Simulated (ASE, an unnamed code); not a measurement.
# Convergence of a linear-scaling basis for wurtzite SiC, size series (784 atoms), part 2 of 2

Aim: test how closely localised support functions follow the reference on wurtzite SiC, size series (784 atoms), and at what cost. A setting counts as converged where the r.m.s. difference of forces stays under 1 % of the r.m.s. force.

unnamed code; Kohn-Sham DFT, PBE, PAW (set soft_2), plane waves.

The cell: 392 Si and 392 C. Only the Γ point is sampled, in a cell whose shortest periodic width is 19 Å.

So far. Step 3 (Support functions medium): Forces differ from the reference by 0.58 meV/Å r.m.s., 0.023 % of their size, well within a tolerance of 1 %; the energy by -1.8 meV/atom. Step 4 (Truncated density matrix): Forces differ from the reference by 0.57 meV/Å r.m.s., 0.023 % of their size, well within a tolerance of 1 %; the energy by -1.8 meV/atom.

## (6) What the reference run shows (continued)

States in the cell by windows of 1 eV, zero at the Fermi level; some projections on atomic orbitals stand beside the total:

| from (eV) | to (eV) | total | C p | Si p | Si s | C s |
| --- | --- | --- | --- | --- | --- | --- |
| -14 | -13 | 152.3 | 12.0 | 42.9 | 36.1 | 60.3 |
| -13 | -12 | 188.5 | 13.5 | 55.4 | 34.9 | 83.6 |
| -12 | -11 | 190.8 | 10.0 | 62.5 | 20.8 | 96.3 |
| -11 | -10 | 80.4 | 3.7 | 27.7 | 5.3 | 43.1 |
| -10 | -9 | 26.4 | 12.9 | 5.6 | 6.5 | 1.3 |
| -9 | -8 | 191.3 | 95.4 | 31.3 | 53.0 | 10.8 |
| -8 | -7 | 238.8 | 117.1 | 45.4 | 52.0 | 23.1 |
| -7 | -6 | 199.8 | 102.5 | 53.5 | 24.0 | 18.4 |
| -6 | -5 | 249.8 | 138.2 | 71.5 | 20.1 | 18.0 |
| -5 | -4 | 309.6 | 183.8 | 89.4 | 18.1 | 15.2 |
| -4 | -3 | 343.8 | 222.8 | 95.6 | 11.6 | 9.6 |
| -3 | -2 | 409.6 | 282.8 | 100.9 | 10.4 | 9.1 |
| -2 | -1 | 282.5 | 211.2 | 56.8 | 4.0 | 4.3 |
| -1 | 0 | 97.8 | 79.9 | 13.2 | 0.9 | 1.0 |
| 0 | 1 | 2.8 | 2.4 | 0.2 | 0.0 | 0.0 |
| 1 | 2 | 17.5 | 3.5 | 8.3 | 1.1 | 1.3 |
| 2 | 3 | 145.2 | 23.2 | 63.3 | 13.9 | 20.6 |
| 3 | 4 | 222.8 | 39.3 | 94.8 | 21.0 | 28.8 |
| 4 | 5 | 295.8 | 48.0 | 121.8 | 37.7 | 33.5 |

The curve was stored every 0.100 eV, coarse against its broadening of 0.08 eV, so these counts are rough.

With fixed occupations the program's Fermi level is the highest filled level; weight inside the gap is the broadening of levels at its edges.

Between -17 and -14 eV lie 172 more states.

Not all projections were asked for or kept, so they needn't add up to the total.

The levels nearest the highest filled one (over half full), pooled over k-points and spins:

| level less the highest filled one (eV) | occupation |
| --- | --- |
| -0.227 | 2 |
| -0.212 | 2 |
| -0.169 | 2 |
| -0.0517 | 2 |
| -0.0467 | 2 |
| 0 | 2 |
| 1.45 | 0 |
| 1.51 | 0 |
| 1.64 | 0 |
| 1.70 | 0 |
| 1.80 | 0 |
| 1.85 | 0 |

Mean Löwdin charges: C -0.99, Si +1.08 e (they miss 1.0 % of the electrons, so they add up to more than the cell's charge).

## (7) Local order

Bonds and neighbours are counted at the geometry of the runs.

Density 3.22 g/cm³, 10.34 Å³ an atom.

Pair distribution functions g(r), in bins of 0.1 Å:

| r (Å) | total | C-C | C-Si | Si-Si |
| --- | --- | --- | --- | --- |
| 1.45 | 0.01 | 0.00 | 0.02 | 0.00 |
| 1.55 | 0.03 | 0.00 | 0.07 | 0.00 |
| 1.65 | 0.38 | 0.00 | 0.77 | 0.00 |
| 1.75 | 1.77 | 0.00 | 3.55 | 0.00 |
| 1.85 | 3.10 | 0.00 | 6.20 | 0.00 |
| 1.95 | 2.72 | 0.00 | 5.45 | 0.00 |
| 2.05 | 1.05 | 0.00 | 2.10 | 0.00 |
| 2.15 | 0.18 | 0.00 | 0.36 | 0.00 |
| 2.25 | 0.02 | 0.00 | 0.04 | 0.00 |
| 2.35 | 0.00 | 0.00 | 0.00 | 0.00 |
| 2.45 | 0.00 | 0.00 | 0.00 | 0.00 |
| 2.55 | 0.00 | 0.00 | 0.00 | 0.00 |
| 2.65 | 0.00 | 0.01 | 0.00 | 0.00 |
| 2.75 | 0.09 | 0.15 | 0.00 | 0.20 |
| 2.85 | 0.53 | 1.05 | 0.01 | 1.05 |
| 2.95 | 2.08 | 4.28 | 0.10 | 3.82 |
| 3.05 | 3.63 | 6.73 | 0.40 | 7.02 |
| 3.15 | 3.15 | 5.59 | 0.55 | 5.92 |
| 3.25 | 1.43 | 2.41 | 0.51 | 2.30 |
| 3.35 | 0.52 | 0.56 | 0.53 | 0.45 |
| 3.45 | 0.83 | 0.06 | 1.58 | 0.07 |
| 3.55 | 1.70 | 0.00 | 3.41 | 0.00 |
| 3.65 | 1.83 | 0.00 | 3.66 | 0.00 |
| 3.75 | 0.89 | 0.00 | 1.79 | 0.00 |
| 3.85 | 0.21 | 0.00 | 0.42 | 0.00 |
| 3.95 | 0.04 | 0.01 | 0.07 | 0.01 |
| 4.05 | 0.04 | 0.05 | 0.02 | 0.06 |
| 4.15 | 0.28 | 0.41 | 0.15 | 0.39 |
| 4.25 | 0.96 | 1.15 | 0.73 | 1.23 |
| 4.35 | 1.63 | 1.82 | 1.51 | 1.70 |
| 4.45 | 1.54 | 1.30 | 1.76 | 1.34 |
| 4.55 | 0.91 | 0.41 | 1.39 | 0.43 |
| 4.65 | 0.94 | 0.05 | 1.82 | 0.05 |
| 4.75 | 1.15 | 0.04 | 2.27 | 0.02 |
| 4.85 | 0.78 | 0.11 | 1.46 | 0.10 |
| 4.95 | 0.41 | 0.33 | 0.49 | 0.32 |
| 5.05 | 0.38 | 0.70 | 0.07 | 0.69 |
| 5.15 | 0.70 | 1.41 | 0.00 | 1.40 |
| 5.25 | 1.43 | 2.90 | 0.00 | 2.82 |
| 5.35 | 1.79 | 3.47 | 0.06 | 3.59 |
| 5.45 | 1.22 | 2.09 | 0.34 | 2.10 |
| 5.55 | 0.84 | 0.62 | 1.08 | 0.59 |
| 5.65 | 0.90 | 0.24 | 1.57 | 0.22 |
| 5.75 | 1.00 | 0.78 | 1.22 | 0.78 |

Bonds by pair of elements; cutoffs follow the first minimum of g(r), held within bounds set by covalent radii, and pairs that aren't listed don't count as bonded (cutoffs were set anew for this text, so counts can differ from the run's own analysis):

| pair A-B | cutoff (Å) | bonds | mean length (Å) | spread (Å) | shortest (Å) | B about A | A about B |
| --- | --- | --- | --- | --- | --- | --- | --- |
| C-Si | 2.28 | 1568 | 1.89 | 0.11 | 1.44 | 4 | 4 |

How many atoms have how many bonded neighbours:

| element | mean | 4 |
| --- | --- | --- |
| C | 4 | 392 |
| Si | 4 | 392 |

Rings of the network by King's shortest-path rule, up to 12 atoms, one path for each pair of neighbours; H, halogens, alkali and alkaline-earth atoms are left out, and the last column divides by all other atoms, bonded or not:

| ring size (atoms) | rings | per network atom |
| --- | --- | --- |
| 6 | 1528 | 1.95 |

For some of the pairs, g(r) has its first main peak near 3.07 Å (C-C), 1.88 Å (C-Si) and 3.08 Å (Si-Si). By these cutoffs all C atoms have 4 and all Si atoms have 4 bonded neighbours. All rings counted have 6 atoms.

Local excerpt of 10 atoms (numbers count through the whole input) about Si239, which bears the longest force; x, y, z are measured from there.

| atom | x | y | z | distance (Å) | bonds | Löwdin charge (e) | Fx | Fy | Fz (eV/Å) |
| --- | --- | --- | --- | --- | --- | --- | --- | --- | --- |
| Si239 | 0.00 | 0.00 | 0.00 | 0.00 | 4 | 1.14 | -1.98 | -0.56 | 23.99 |
| C238 | -0.04 | -0.07 | -1.44 | 1.44 | 4 | -1.16 | -0.82 | 0.34 | -20.39 |
| C368 | 1.36 | 0.86 | 0.97 | 1.87 | 4 | -0.93 | 1.28 | 0.02 | -2.10 |
| C256 | -1.56 | 0.83 | 0.90 | 1.98 | 4 | -0.94 | -0.59 | 0.40 | -1.25 |
| C240 | -0.25 | -1.81 | 1.02 | 2.09 | 4 | -0.96 | 3.11 | 0.04 | -2.92 |
| Si365 | 1.44 | 0.91 | -2.11 | 2.72 | 4 | 1.15 | -1.90 | -0.40 | -3.71 |
| Si237 | -0.04 | -1.73 | -2.20 | 2.80 | 4 | 1.04 | -1.81 | -3.44 | 0.28 |
| Si253 | -1.66 | 0.81 | -2.15 | 2.83 | 4 | 1.10 | 1.19 | 1.09 | -2.03 |
| Si367 | 1.19 | 2.58 | 0.17 | 2.85 | 4 | 1.04 | 4.64 | 0.04 | 2.47 |
| Si351 | 2.91 | 0.04 | 0.21 | 2.92 | 4 | 0.94 | 1.38 | -1.21 | 3.47 |

The column of bonds counts only the pairs C-Si within 2.28 Å; other neighbours, such as metal atoms beside each other in a compound, aren't counted, and periodic images can show an atom twice.

## (8) Summary of results

```
free energy per atom                             : -443.3376 eV/atom
density                                          : 3.219 g/cm³
pressure                                         : 9.083 GPa
r.m.s. force component                           : 2.487 eV/Å
gap (highest filled to lowest empty level) : 1.454 eV
wall time of the 3 DFT runs                      : 27 s
```

**Reading.** Against plane waves at 420 eV, the forces differ by 0.58 meV/Å (0.023 %) with support functions medium. Differences between support functions and plane waves include what basis error the plane-wave run still has.

The highest filled and lowest empty levels differ by 1.45 eV at Γ alone; the mesh holds the band edges only if they fold onto it, so the gap at this level can be narrower or closed, while semilocal functionals tend to narrow gaps against experiment. By these cutoffs all C atoms have 4 and all Si atoms have 4 bonded neighbours.

**Limits.** The geometry was built by rule, was displaced at random and isn't relaxed at this level: its force components are 2.5 eV/Å r.m.s. The pressure of 9.1 GPa belongs to a cell and atoms that aren't relaxed at this level.

What the underlying runs cost (unnamed code, SiC, 784 atoms, k-mesh 1×1×1, cutoff 420 eV), all on 1 × NVIDIA GB200 with 32 threads of Arm Neoverse V2, shared host:

| run | level | runs | wall time |
| --- | --- | --- | --- |
| SCF and DOS | PBE | 1 | 12 s |
| SCF | PBE, medium-accuracy support functions | 2 | 7.3 to 8.1 s each |

[Logs are printed without paths, hosts, clocks, repeated set-up lines and the standing remarks that a program may print on its own settings, such as how far it seeks lower states.]

[Hosts, paths, dates, database ids (printed as entryN), source tags and the programs' standing remarks are cut or masked in the printed files.]
